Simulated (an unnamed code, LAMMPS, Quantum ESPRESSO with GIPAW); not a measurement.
# What 39K and 11B NMR sees in a model borate glass

The model is a borate glass of 39 atoms, B12K6O21, relaxed by DFT.

```xyz
39
Lattice="7.5467 -0.0873 -0.2058 -0.0873 7.9158 -0.1608 -0.2058 -0.1608 7.9735" Properties=species:S:1:pos:R:3 pbc="T T T"
B     3.9155    5.7224    4.6959
B     4.5802    3.7077    1.2366
B     5.6529    2.0309    7.3553
B     5.7561    5.9468    2.1273
B     1.8463    2.4968    5.4221
B     4.2492   -0.0752    6.3009
B     2.5922    4.4910    7.2069
B     4.9672    3.3313    5.1981
B     1.9527    7.0466    7.4474
B     3.5752    2.3030    3.3480
B     3.6017    7.6735    1.7449
B     0.2973    1.0513    7.0473
K     1.5902    5.0070    1.9849
K     0.1172    4.9305    4.9220
K     2.4774    2.0065    0.5729
K     5.9636    5.8047    7.3141
K     1.4164    7.7571    3.9370
K     6.3473    1.1553    2.5198
O     3.6476    3.3010    2.3288
O     3.6688    4.5339    0.2547
O     5.6595    3.1365    6.3689
O     4.7343    6.8800    1.7167
O     3.5922    0.8645    2.7232
O     7.1094    1.7207    7.7204
O     4.8597    4.6724    4.8605
O     5.6406    4.6156    1.7114
O     5.2254    0.7556    6.7363
O     5.1205    2.5277    0.5818
O     2.2085    2.3955    4.1014
O     1.7817    5.6102    7.0574
O     0.8180    1.6433    5.8584
O     2.9716   -0.0861    6.8171
O     0.6763   -0.2377    7.3765
O     2.3571    3.4139    6.3192
O     4.6234    2.3021    4.3627
O     4.5510    6.8981    5.2099
O     2.4947    7.3594    0.9383
O     6.8963    6.3958    2.6637
O     2.7136    5.6484    4.1810
```

Atoms are numbered through the whole cell, in this order.

```tsv
atom	surroundings	further	mean bond (Å)	bridge angle (°)
B1	B[3]	next 2 B	1.388	138
B2	B[4]	next 4 B	1.499	142
B3	B[4]	next 4 B	1.486	135
B4	B[3]	next 2 B	1.394	149
B5	B[3]	next 3 B	1.387	147
B6	B[3]	next 3 B	1.371	142
B7	B[3]	next 3 B	1.384	151
B8	B[3]	next 3 B	1.377	134
B9	B[4]	next 4 B	1.495	137
B10	B[4]	next 4 B	1.505	142
B11	B[3]	next 3 B	1.389	155
B12	B[3]	next 3 B	1.394	130
K13	K[7]	-	2.855	-
K14	K[7]	-	2.946	-
K15	K[10]	-	2.740	-
K16	K[10]	-	2.999	-
K17	K[8]	-	2.848	-
K18	K[6]	-	2.793	-
```

Q: Estimate the NMR parameters of these atoms (PBE; GIPAW shieldings, PAW field gradients).

Reference lines, from the same functional and files: 11B: δ = (94.1 − σ) / 0.982, zero at BF3·OEt2, fitted to 4 measured sites in BN, Ca(BH4)2, CaB2Si2O8 and Na2Al2B2O7, with a scatter of 0.19 ppm (standard error over the points kept). Those crystals were relaxed in atoms and cell by the unnamed code on the PAW set used for this model (soft_1). The σ that goes into the line is σ_iso plus the shape term of a spherical sample, 8.5 ppm here. NaBH4 (an ordered model of a disordered phase, 8 ppm off the line) was left out of the boron fit.

σ_iso holds no macroscopic shape term. C_Q is for 39K and 11B.

```tsv
atom	σ_iso (ppm)	span (ppm)	δ_iso (ppm)	C_Q (MHz)	η_Q
B1	73.1	78.8	12.8	2.20	0.71
B2	86.4	15.1	-0.8	0.94	0.48
B3	88.2	12.7	-2.6	-0.51	0.52
B4	72.1	66.3	13.7	2.12	0.91
B5	76.5	25.6	9.3	2.14	0.44
B6	75.6	12.3	10.2	2.26	0.24
B7	77.0	34.1	8.8	1.99	0.57
B8	72.0	21.5	13.9	2.45	0.22
B9	87.4	7.1	-1.8	-0.18	0.23
B10	85.0	19.6	0.6	-1.00	0.80
B11	77.7	13.9	8.1	2.21	0.09
B12	67.9	35.2	18.0	2.82	0.42
K13	1177.4	32.2	-	-3.89	0.75
K14	1200.1	38.7	-	5.70	0.91
K15	1129.8	63.6	-	3.09	0.90
K16	1193.7	47.1	-	3.53	0.86
K17	1140.3	90.9	-	-4.00	0.91
K18	1202.2	56.7	-	2.89	0.95
```

Higher coordination shields B: the mean shift drops by 13 ppm for each further neighbour. Planar BO3 has the far larger coupling (P_Q 2.4 against 0.7 MHz), which broadens its line and pulls it towards the narrow BO4 line, the more so the weaker the magnet. Over the 8 sites of class B[3], δ_iso falls with the mean bridging angle, by 0.31 ppm for each degree (correlation -0.82; few points, so a rough guide). A cell this small, quenched at 50 K/ps, samples local units but gives no reliable shares of them. Strain and the lack of motion tend to raise the couplings of tetrahedral and modifier sites above measured ones. The response used a single k-point, (¼, ¼, ¼). In tests on three oxide cells of about 25 atoms that left errors of 1 to 3.5 ppm on Si and Al, under 1 ppm on B, Li and H and 5 to 12 ppm on O (r.m.s., against a shifted 2×2×2 mesh); other nuclei were not tested. Spans missed by up to 10 ppm on Si and Al and by tens of ppm on O, so none are given for anions.

Measured cost of this study's runs, whether or not they are used above (PBE, K2B4O7, 39 atoms), on shared hosts:

| program | run | k-mesh | cutoff | hardware | wall time |
| --- | --- | --- | --- | --- | --- |
| unnamed code | SCF and fields at the nuclei | 2×2×2 | 420 eV | 4 threads of Arm Neoverse V1 | 23 s |

Each time is that of one step. Some steps read the files of earlier runs, which need not all be listed here.

[Logs are printed without paths, hosts, clocks, repeated set-up lines and the standing remarks that a program may print on its own settings, such as how far it seeks lower states.]

[Hosts, paths, dates, database ids (printed as entryN), source tags and the programs' standing remarks are cut or masked in the printed files.]

[Where a shifted k mesh is named, it is that of the shielding runs; field gradients and relaxations by the unnamed code can have run on the unshifted mesh.]

[This study's Quantum ESPRESSO runs used a patched development version (8.0dev).]
